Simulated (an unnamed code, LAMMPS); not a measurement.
# An extra electron or hole in glassy 75Sc2O3-25SiO2 (mol %) (72 atoms), part 2 of 4

Does an extra electron or hole in glassy 75Sc2O3-25SiO2 (mol %) (72 atoms) stay spread out, or do the atoms trap it?

unnamed code; Kohn-Sham DFT, PBE, PAW (set soft_1), plane waves.

The cell: 24 Sc, 4 Si and 44 O. The quench rate of 20 K/ps is many orders above laboratory rates. The starting topology of bonds comes from the classical model. The Brillouin zone is sampled at Γ only, in a cell whose shortest periodic width is 10 Å.

So far. Step 2 (Single point at the start): The r.m.s. force at the start is 0.83 eV/Å. Step 3 (Relaxation): The relaxation converged after 7 steps, 4.02 eV below its start, with a largest force component of 0.018 eV/Å.

## Step 5: An extra electron, atoms held

The electron count changes by one with the atoms held: a vertical process, on a uniform background, with spin and a narrow Fermi–Dirac smearing. Its energy against the neutral cell hangs on the program's zero of potential.

input.yaml

```yaml
crystal:
  lattice:
    - [9.74808, 0.0, 0.0]
    - [0.0, 9.74808, 0.0]
    - [0.0, 0.0, 9.74808]
  atoms:
    [... the 72 atom lines of step 4 ...]
total_charge: -1
kpoints:
  mp_grid: { grid: [1, 1, 1] }
hamiltonian:
  xc: pbe
  pseudopotentials: { kind: paw, paw: { folder: soft_1 } }
scf:
  occupations: { method: fermi_dirac, width: 0.01 }
  lower_state_search: "off"
output:
  forces: true
  stress: true
  populations: intrinsic
  dos:
    method: { smearing: { sigma: 0.1 } }
    de: 0.1
    projected: { site_lists: { O: [O], Sc: [Sc], Si: [Si] } }
  eigenvalues: true
  write_density: true
  write_potential: true
  volumetric_format: npy
magnetization:
  spin_polarized: true
  initial_magnetization: 1
```

The run is started by

```bash
> dft run input.yaml --threads 4 --pin off --max-ram 8192MiB --backend cpu --events-out ev --progress --plain --runs-dir out
```

Numbers of over 12 decimals in the logs are rounded to 6 here.

The program printed:

```text
[...]
Crystal: 72 atoms, lattice volume = 926.312 Å³
Basis set: ecut = 420 eV, 18037 PW (Γ), exchange–correlation on 144×144×144 points (8 copies of the dense FFT grid, shifted against one another)
Bands: 345, of which v1, the nominal top of the filled ones, is band 273 counted from 1 (272 counted from 0)
Symmetry: 1 space group operations
[...]
k-points: 1
[...]
Starting moments: Σ|m| = 1 μB on 72 of 72 sites
[...]
SCF iter   1: F=—  HF=-78905.347042 eV  |F-HF|=—  |Δ(HF+E_count)|=         —  Δρ=3.75e-2 (↑3.42e-2 ↓3.75e-2)  dr2=1.33e2  dr2_m=1.70e-1  M=1.000 μB ∫|m|=1.035 μB  β_m=1.00  ethr=3.10e-3  ⟨swp⟩=5.0  Hψ=2454  notcnv=0  defer=64
[...]
spin=Collinear: Resta preconditioning applied to the charge; magnetization (m = ρ↑ − ρ↓) channel mixes plain (no charge-response kernel on spin).
SCF iter   2: F=—  HF=-78894.488719 eV  |F-HF|=—  |Δ(HF+E_count)|=         —  Δρ=2.43e-2 (↑2.27e-2 ↓2.43e-2)  dr2=3.90e1  dr2_m=1.74e-1  M=0.947 μB ∫|m|=1.043 μB  β_m=0.30  ethr=3.10e-3  ⟨swp⟩=2.0  Hψ=1183  notcnv=0  defer=122
[...]
SCF iter   8: F=—  HF=-78886.191449 eV  |F-HF|=—  |Δ(HF+E_count)|=   2.63e-2  Δρ=9.93e-4 (↑9.93e-4 ↓9.57e-4)  dr2=1.30e-2  dr2_m=4.28e-3  M=0.990 μB ∫|m|=1.087 μB  β_m=0.30  ethr=8.54e-6  ⟨swp⟩=4.5  Hψ=978  notcnv=0  defer=124
[...]
spin-set hold released at iteration 8 (site moments contracting): the magnetisation degrees of freedom join the quasi-Newton model from the next iteration; the mixer history was flushed
SCF iter   9: F=—  HF=-78886.195942 eV  |F-HF|=—  |Δ(HF+E_count)|=   4.49e-3  Δρ=7.31e-4 (↑7.31e-4 ↓7.13e-4)  dr2=8.00e-3  dr2_m=2.39e-3  M=0.993 μB ∫|m|=1.096 μB  β_m=0.65  ethr=2.39e-6  ⟨swp⟩=2.5  Hψ=701  notcnv=0  defer=124
SCF iter  10: F=—  HF=-78886.205042 eV  |F-HF|=—  |Δ(HF+E_count)|=   9.10e-3  Δρ=1.53e-4 (↑1.53e-4 ↓1.17e-4)  dr2=1.04e-3  dr2_m=2.87e-5  M=0.998 μB ∫|m|=1.122 μB  β_m=0.77  ethr=1.47e-6  ⟨swp⟩=4.0  Hψ=1136  notcnv=0  defer=124
[...]
SCF iter  17: F=-78886.207610 eV  HF=-78886.207610 eV  |F-HF|=1.69e-8  |Δ(HF+E_count)|=   4.72e-8  Δρ=1.23e-6 (↑1.23e-6 ↓7.98e-7)  dr2=5.42e-8  dr2_m=2.27e-9  M=0.998 μB ∫|m|=1.128 μB  β_m=0.75  ethr=1.83e-11  ⟨swp⟩=23.5  Hψ=5810  notcnv=0
SCF iter  18: F=-78886.207610 eV  HF=-78886.207610 eV  |F-HF|=4.95e-10  |Δ(HF+E_count)|=   1.00e-8  Δρ=4.71e-7 (↑4.71e-7 ↓3.49e-7)  dr2=8.16e-9  dr2_m=2.12e-10  M=0.998 μB ∫|m|=1.128 μB  ethr=9.95e-12  ⟨swp⟩=5.5  Hψ=3506  notcnv=0
SCF 1 converged in 18 iterations: F = -78886.207610 eV  dr2 = 8.16e-9
[...]
SCF converged after 18 iterations
Magnetization: 0.9978 μB (272.9989 up, 272.0011 down)
Absolute magnetization: 1.1265 μB (∫|ρ↑−ρ↓|, with the PAW one-centre terms)
[...]
Per-site moments (μB) at R_I (Å): [(0.028393, 0.823781), (0.021990, 0.818792), (0.022046, 0.841497), (0.043683, 0.852686), (0.043341, 0.813660), [...]
Free energy (F): -78886.207610 eV
[...]
Internal energy: -78886.207244 eV  (E = F + TS)
E sigma→0 (E₀):  -78886.207427 eV
Entropy (-TS):   -0.000366 eV (-0.005 meV/atom)
Fermi energy:    10.542982 eV
[...]
Σ components = -78886.207610   (vs F -78886.207610, Δ=0.00e0)
--- Forces (eV/Å), atoms counted from 1 ---
  atom   1  Sc     0.08587007    -0.00935132    -0.15684546
  atom   2  Sc    -0.06921863     0.15085799     0.16635045
  atom   3  Sc    -0.09935710     0.07626343     0.02448128
  atom   4  Sc    -0.03431912     0.17106050    -0.04596608
[...]
atom  72  O      0.17456606    -0.04619406    -0.01458650
  max |Σ_I F_I| component: 3.85e-5 eV/Å
--- Stress (GPa, compression-positive) ---
       -0.276385      -1.085928      -0.593043
       -1.085927      -1.777318       0.587124
       -0.593040       0.587126      -2.623926
  P = ⅓ Tr σ = -1.5592 GPa (-15.592 kbar)
--- Band table (eV) ---
[...]
--- intrinsic populations: 72 sites ---
  site symbol       q [e]    m [muB]
     0     Sc      9.8977     0.0625
     1     Sc      9.8582     0.0440
     2     Sc      9.8198     0.0402
[...]
71      O      6.8247     0.0020
  spilling = -0.000000 (of n_electrons = 545.000000)
```

Elapsed: 55 s, on 4 threads of Arm Neoverse V1, shared host; peak memory 2 GiB; 3.4 min of CPU time.

An extra electron, atoms held: the energy stands 10.5 eV above that of the reference, with a moment of 1.00 μB.

The levels nearest the highest filled one (over half full), pooled over k-points and spins:

```tsv
level less the highest filled one (eV)	occupation
-3.96	1
-3.85	1
-3.85	1
0	0.998
0.126	0.001
0.128	0.001
0.162	0
0.202	0
```

Spin density in the ac plane at fractional y = 0.897, with atoms of Sc and Si and O within 0.2 Å of it.

Values in units of 1e-3 e/Å³, 13 rows by 16 columns, each cell a mean:
```
 0.0  0.0  0.0  0.0  0.0  0.4  3.8  1.8  3.9  0.9  0.2  1.1  0.5  0.1  0.0  0.0
 0.0  0.0  0.0  0.0  0.0  0.2  0.6  0.7  2.5  0.6  0.1  0.7  0.6  0.1  0.5  0.3
 0.0  0.0  0.0  0.0  0.0  0.0  0.0  0.1  0.2  0.0  0.1  0.3  0.3  0.1  0.0  0.0
 0.1  0.0  0.0  0.0  0.0  0.1  0.1  0.0  0.1  0.1  0.0  0.1  0.1  0.1  0.0  0.0
 0.0  0.0  0.0  0.0  0.1  0.2  0.2  0.2  0.5  0.5  0.1  0.0 -0.4  0.1  0.0  0.0
 0.0  0.0  0.0  0.0  0.0  0.3  0.0  0.1  0.5  0.8  0.4  0.0  0.2  1.0  0.0  0.0
 0.0  0.0  0.0  0.0 -0.1  0.8  0.2  0.0  0.1  0.3  0.3  0.1  0.0  0.0  0.1  0.1
 0.1  0.2  0.2  0.1  0.1  0.1  0.2  0.1  0.0  0.0  0.1  0.1  0.1  0.1  0.2  0.1
 0.6  0.8  0.6  0.4  0.4  0.6  1.9  4.0  0.4  0.0  0.0  0.0  0.1  0.1  0.1  0.2
 3.2  3.6  1.1  0.7  0.5  0.3  0.0  0.5  0.0  0.0 -0.1 -0.1  0.1  0.1  0.0  0.2
 3.3  0.9  0.7  0.6  0.4  0.1  0.0  0.1  0.1  0.0  0.0  0.1  0.1  0.0  0.1  2.9
 0.9  0.6  0.0  0.1  0.1  0.1  0.4  0.7  0.4  0.2  0.3  0.6  0.7  0.2  0.0  0.5
 0.1  1.1  0.1 -0.1  0.0  0.1  1.7  1.6  0.2  0.1  0.4  1.3  1.3  0.6  0.1  0.0
```
Columns run along a (9.7 Å), rows up along c (9.7 Å). Atoms in or near the plane, at fractional coordinates: Sc at (0.45, 0.34), Si at (0.09, 0.88), Si at (0.79, 0.97), O at (0.92, 0.86), O at (0.13, 0.04), O at (0.79, 0.60), O at (0.33, 0.50).

## Step 6: An extra electron, atoms relaxed

The atoms now respond to the charge; the energy gained comes from screening by the atoms, from trapping if the charge localises, and from any strain left in the reference.

input.yaml, the sections that differ from step 5:

```yaml
output:
  forces: true
relax:
  f_tol: 0.05
  max_steps: 90
# crystal, total_charge, kpoints, hamiltonian, scf, magnetization: as in step 5
```

The program printed:

```text
[...]
Crystal: 72 atoms, lattice volume = 926.312 Å³
Basis set: ecut = 420 eV, 18037 PW (Γ), exchange–correlation on 144×144×144 points (8 copies of the dense FFT grid, shifted against one another)
Bands: 345, of which v1, the nominal top of the filled ones, is band 273 counted from 1 (272 counted from 0)
Symmetry: 1 space group operations
[...]
k-points: 1
[...]
Starting moments: Σ|m| = 1 μB on 72 of 72 sites
[...]
SCF iter   1: F=—  HF=-78905.347042 eV  |F-HF|=—  |Δ(HF+E_count)|=         —  Δρ=3.75e-2 (↑3.42e-2 ↓3.75e-2)  dr2=1.33e2  dr2_m=1.70e-1  M=1.000 μB ∫|m|=1.035 μB  β_m=1.00  ethr=3.10e-3  ⟨swp⟩=5.0  Hψ=2454  notcnv=0  defer=64
[...]
SCF iter   2: F=—  HF=-78894.488705 eV  |F-HF|=—  |Δ(HF+E_count)|=         —  Δρ=2.43e-2 (↑2.27e-2 ↓2.43e-2)  dr2=3.90e1  dr2_m=1.74e-1  M=0.947 μB ∫|m|=1.043 μB  β_m=0.30  ethr=3.10e-3  ⟨swp⟩=2.0  Hψ=1183  notcnv=0  defer=122
[...]
SCF iter   8: F=—  HF=-78886.192981 eV  |F-HF|=—  |Δ(HF+E_count)|=   2.78e-2  Δρ=9.93e-4 (↑9.93e-4 ↓9.57e-4)  dr2=1.30e-2  dr2_m=4.28e-3  M=0.990 μB ∫|m|=1.087 μB  β_m=0.30  ethr=8.54e-6  ⟨swp⟩=4.5  Hψ=1032  notcnv=0  defer=124
[...]
SCF iter  10: F=—  HF=-78886.206563 eV  |F-HF|=—  |Δ(HF+E_count)|=   9.10e-3  Δρ=1.53e-4 (↑1.53e-4 ↓1.17e-4)  dr2=1.04e-3  dr2_m=2.83e-5  M=0.998 μB ∫|m|=1.122 μB  β_m=0.77  ethr=1.47e-6  ⟨swp⟩=4.5  Hψ=1138  notcnv=0  defer=124
[...]
SCF iter  13: F=-78886.207595 eV  HF=-78886.207606 eV  |F-HF|=1.08e-5  |Δ(HF+E_count)|=   2.36e-5  Δρ=2.54e-5 (↑2.54e-5 ↓2.33e-5)  dr2=2.71e-5  dr2_m=7.82e-7  M=0.998 μB ∫|m|=1.129 μB  β_m=0.78  ethr=1.15e-8  ⟨swp⟩=2.0  Hψ=1935  notcnv=0
SCF iter  14: F=-78886.207607 eV  HF=-78886.207609 eV  |F-HF|=2.12e-6  |Δ(HF+E_count)|=   3.60e-6  Δρ=1.09e-5 (↑1.09e-5 ↓6.88e-6)  dr2=4.37e-6  dr2_m=1.24e-7  M=0.998 μB ∫|m|=1.129 μB  ethr=4.96e-9  ⟨swp⟩=1.5  Hψ=1605  notcnv=0
SCF 1 converged in 14 iterations: F = -78886.207607 eV  dr2 = 4.37e-6
[...]
relax step   1: F+E_penalty+E_count = -78886.20760727 eV  Δ(F+E_penalty+E_count) = +0.000e0 eV  max|allowed force component| = 3.351e-1 eV/Å  Δτ_max = 0.0000 Å  (14 SCF iters, dr2 threshold 6.25e-5 eV, accepted)
[... from here on, the SCF cycles and remarks between the steps are left out ...]
relax step   2: F+E_penalty+E_count = -78886.25825992 eV  Δ(F+E_penalty+E_count) = -5.065e-2 eV  max|allowed force component| = 1.264e-1 eV/Å  Δτ_max = 0.0279 Å  (7 SCF iters, dr2 threshold 7.02e-6 eV, accepted)
relax step   3: F+E_penalty+E_count = -78886.27098161 eV  Δ(F+E_penalty+E_count) = -1.272e-2 eV  max|allowed force component| = 8.264e-2 eV/Å  Δτ_max = 0.0166 Å  (10 SCF iters, accepted)
relax step   4: F+E_penalty+E_count = -78886.25952770 eV  Δ(F+E_penalty+E_count) = +1.145e-2 eV  max|allowed force component| = 1.611e-1 eV/Å  Δτ_max = 0.1236 Å  (11 SCF iters, rejected (line search))
relax step   5: F+E_penalty+E_count = -78886.28117398 eV  Δ(F+E_penalty+E_count) = -1.019e-2 eV  max|allowed force component| = 6.369e-2 eV/Å  Δτ_max = 0.0594 Å  (10 SCF iters, accepted)
relax step   6: F+E_penalty+E_count = -78886.28614055 eV  Δ(F+E_penalty+E_count) = -4.967e-3 eV  max|allowed force component| = 6.142e-2 eV/Å  Δτ_max = 0.0195 Å  (10 SCF iters, accepted)
relax step   7: F+E_penalty+E_count = -78886.29462375 eV  Δ(F+E_penalty+E_count) = -8.483e-3 eV  max|allowed force component| = 1.429e-1 eV/Å  Δτ_max = 0.0423 Å  (11 SCF iters, accepted)
relax step   8: F+E_penalty+E_count = -78886.30354375 eV  Δ(F+E_penalty+E_count) = -8.920e-3 eV  max|allowed force component| = 1.175e-1 eV/Å  Δτ_max = 0.0275 Å  (7 SCF iters, dr2 threshold 1.90e-5 eV, accepted)
relax step   9: F+E_penalty+E_count = -78886.31329470 eV  Δ(F+E_penalty+E_count) = -9.751e-3 eV  max|allowed force component| = 1.156e-1 eV/Å  Δτ_max = 0.0369 Å  (8 SCF iters, dr2 threshold 9.35e-6 eV, accepted)
relax step  10: F+E_penalty+E_count = -78886.16035864 eV  Δ(F+E_penalty+E_count) = +1.529e-1 eV  max|allowed force component| = 6.565e-1 eV/Å  Δτ_max = 0.2000 Å  (8 SCF iters, dr2 threshold 9.04e-6 eV, rejected (line search))
relax step  11: F+E_penalty+E_count = -78886.31913173 eV  Δ(F+E_penalty+E_count) = -5.837e-3 eV  max|allowed force component| = 1.006e-1 eV/Å  Δτ_max = 0.0220 Å  (11 SCF iters, accepted)
relax step  12: F+E_penalty+E_count = -78886.20032615 eV  Δ(F+E_penalty+E_count) = +1.188e-1 eV  max|allowed force component| = 5.358e-1 eV/Å  Δτ_max = 0.1000 Å  (8 SCF iters, dr2 threshold 7.68e-6 eV, rejected (line search))
relax step  13: F+E_penalty+E_count = -78886.32166720 eV  Δ(F+E_penalty+E_count) = -2.535e-3 eV  max|allowed force component| = 4.486e-2 eV/Å  Δτ_max = 0.0190 Å  (11 SCF iters, accepted)
NSCF: frozen V_eff on 1 k-points
the band table was solved once a step of the walk had ended and its energy, with any forces and stress, was formed, with the checks that follow a solve (2911 applications of the Hamiltonian). They found nothing against the state; the energy, forces and stress were not computed again (output.eigenvalues in the input reference)
SCF converged after 11 iterations
Magnetization: 1.0000 μB (273.0000 up, 272.0000 down)
Absolute magnetization: 1.0713 μB (∫|ρ↑−ρ↓|, with the PAW one-centre terms)
[...]
Per-site moments (μB) at R_I (Å): [(0.040451, 0.825097), (0.000756503, 0.817151), (0.013963, 0.834472), (0.00369238, 0.844969), (0.131149, 0.820728), [...]
Free energy (F): -78886.321667 eV
[...]
Internal energy: -78886.321667 eV  (E = F + TS)
E sigma→0 (E₀):  -78886.321667 eV
Fermi energy:    10.292077 eV
[...]
Σ components = -78886.321667   (vs F -78886.321667, Δ=0.00e0)
--- Forces (eV/Å), atoms counted from 1 ---
  atom   1  Sc     0.02105181     0.02251647    -0.01122939
  atom   2  Sc    -0.00844729    -0.01169612    -0.00529588
  atom   3  Sc    -0.01414501     0.00719077     0.01979559
  atom   4  Sc    -0.01735551    -0.03321976     0.01109014
[...]
atom  72  O      0.02467269    -0.01417616     0.01723664
  max |Σ_I F_I| component: 6.60e-5 eV/Å
--- Band table (eV) ---
[...]
--- Relaxed structure (13 steps of the walk, 10 accepted, 0 SCFs on fresh bases) ---
  F+E_penalty+E_count = -78886.32166720 eV   max|allowed force component| = 4.486e-2 eV/Å
  atoms:
    - { symbol: Sc, position: [0.688797, 0.384456, 0.199912] }
    - { symbol: Sc, position: [0.459297, 0.978387, 0.947822] }
    - { symbol: Sc, position: [0.654944, 0.267117, 0.907751] }
    - { symbol: Sc, position: [0.482468, 0.254729, 0.464661] }
[...]
- { symbol: O, position: [0.662951, 0.980576, 0.901451] }
```

Elapsed: 4.6 min, on 4 threads; peak memory 2 GiB.

The relaxation converged after 13 steps, 0.114 eV below its start, with a largest force component of 0.045 eV/Å.

An extra electron, atoms relaxed: the energy stands 10.4 eV above that of the reference, with a moment of 1.00 μB.

(Part 2 of 4 ends here.)

[Logs are printed without paths, hosts, clocks, repeated set-up lines and the standing remarks that a program may print on its own settings, such as how far it seeks lower states.]

[Hosts, paths, dates, database ids (printed as entryN), source tags and the programs' standing remarks are cut or masked in the printed files.]
